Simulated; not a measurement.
## GaH3 (model cell, started as ReO3 type): relaxing the cell for a phonon run: bringing the structure to rest

DFT LDA, scalar-relativistic, plane waves, PAW.

The structure was built from a prototype and need not be the compound's stable phase.

It takes space group Pm-3m (No. 221, cubic). The conventional cell has a = 3.436 Å, b = 3.436 Å, c = 3.436 Å, α = 90.00°, β = 90.00°, γ = 90.00°. Nearest to Ga lie 6 H at 1.72 Å. Nearest to H lie 2 Ga at 1.72 Å. Farther neighbours are not listed.

Little changed from the start: no atom moved by 0.005 Å and no cell edge by 0.1 %.

Numbers from this step:

* pressure: 0.01344 GPa

Electrostatic potential energy in the ac plane at fractional y = 0.000, with atoms of Ga and H within 0.2 Å of it. With pseudopotentials it is smooth inside the atoms' cores, unlike the true potential.

Ten even steps from '_' (-34 eV) to '@' (7 eV), each cell a mean:
```
------==####--..==##**==----
------++##%%####%%%%##++----
--==++##%%@@@@@@@@@@%%**++==
****##%%@@@@@@@@@@@@@@%%##**
**##%%@@@@@@@@@@@@@@@@@@%%##
::++%%@@@@@@@@@@@@@@@@@@%%==
__::##@@@@@@@@@@@@@@@@@@##..
..==%%@@@@@@@@@@@@@@@@@@##--
**##%%@@@@@@@@@@@@@@@@@@%%##
**##%%%%@@@@@@@@@@@@@@%%####
====**##%%@@@@@@@@@@%%##++==
------**%%%%%%##%%%%##++----
------==####==::++##**==----
------==****..__::****------
```
Columns run along a (3.4 Å; values clipped at the 3rd and 97th percentile), rows up along c (3.4 Å). Atoms in or near the plane, at fractional coordinates: Ga at (0.00, 0.00), H at (0.50, 0.00), H at (0.00, 0.50).

Valence density in the ac plane at fractional y = 0.000, with atoms of Ga and H within 0.2 Å of it. It is the smooth field of the valence electrons, not physical close to the nuclei.

Ten steps, logarithmic in the rise over the least value, from '0' (0 e/Å³) to '9' (45 e/Å³), each cell a mean:
```
87421122211257
54211111111135
22110000000112
11100000000011
11100000000011
22100000000012
32100000000012
22100000000012
11100000000011
11100000000011
22100000000112
54211111111124
87421122211247
98521123211258
```
Columns run along a (3.4 Å), rows up along c (3.4 Å). Atoms in or near the plane, at fractional coordinates: Ga at (0.00, 0.00), H at (0.50, 0.00), H at (0.00, 0.50).

ELF in the ac plane at fractional y = 0.000, with atoms of Ga and H within 0.2 Å of it. It is the smooth field of the valence electrons, not physical close to the nuclei.

Ten even steps from '_' (0.15 × 1e-1) to '@' (9.98 × 1e-1), each cell a mean:
```
____..::==%%@@@@@@##--::____
__....::==##@@@@@@##--::..__
::::::::--++##%%##++--::::::
==----::::::--==--::::------
%%##**==::..__..__..::++####
@@@@@@**::__________--##@@@@
@@@@@@%%--________..==%%@@@@
@@@@@@##::__________--##@@@@
%%%%##==::________..::++##%%
======--::::::--::::::--====
::::::::--==##%%**==::::::::
__..::::==##@@@@@@**--::....
____..::==%%@@@@@@##--::..__
--____::==%%@@@@@@%%==::____
```
Columns run along a (3.4 Å), rows up along c (3.4 Å). Atoms in or near the plane, at fractional coordinates: Ga at (0.00, 0.00), H at (0.50, 0.00), H at (0.00, 0.50).

**Question.** Which input gives these results?

The system, level and task follow from the heading and the kind of results. Meshes, cutoffs and thresholds can't be read from the results; these are the ones that the run used.

Contents of input.yaml:

```yaml
crystal:
  lattice:
    - [3.4364505215, 0.0, 0.0]
    - [0.0, 3.4364505215, 0.0]
    - [0.0, 0.0, 3.4364505215]
  atoms:
    - { symbol: Ga, position: [0.0, 0.0, 0.0] }
    - { symbol: H, position: [0.5, 0.0, 0.0] }
    - { symbol: H, position: [0.0, 0.5, 0.0] }
    - { symbol: H, position: [0.0, 0.0, 0.5] }
kpoints:
  mp_grid: { grid: [10, 10, 10] }
hamiltonian:
  xc: lda
scf:
  occupations: { method: gaussian, width: 0.1 }
output:
  forces: true
  stress: true
  eigenvalues: true
  write_density: true
  write_potential: true
  elf: true
  volumetric_format: npy
relax:
  adjacent_minimum: "off"
  f_tol: 0.005
  max_steps: 80
  cell: { stress_tol: 0.05 }
```

The run is started by

```console
> dft run input.yaml --threads 4 --pin off --max-ram 7168MiB --backend cpu --events-out ev --progress --plain --runs-dir out
```

Wall times in the study that this comes from, which may hold more runs than are used here (LDA, GaH3, 4 atoms, cutoff 420 eV), all on 4 threads of Arm Neoverse V2, shared host:

| run | k-mesh | runs | wall time |
| --- | --- | --- | --- |
| SCF | 6×6×6 | 1 | 0.41 s |
| cell relaxation | 6×6×6 | 1 | 1.9 s |
| cell relaxation | 10×10×10 | 2 | 1.3 s each |

[Logs are printed without paths, hosts, clocks, repeated set-up lines and the standing remarks that a program may print on its own settings, such as how far it seeks lower states.]

[Hosts, paths, dates, database ids (printed as entryN), source tags and the programs' standing remarks are cut or masked in the printed files.]
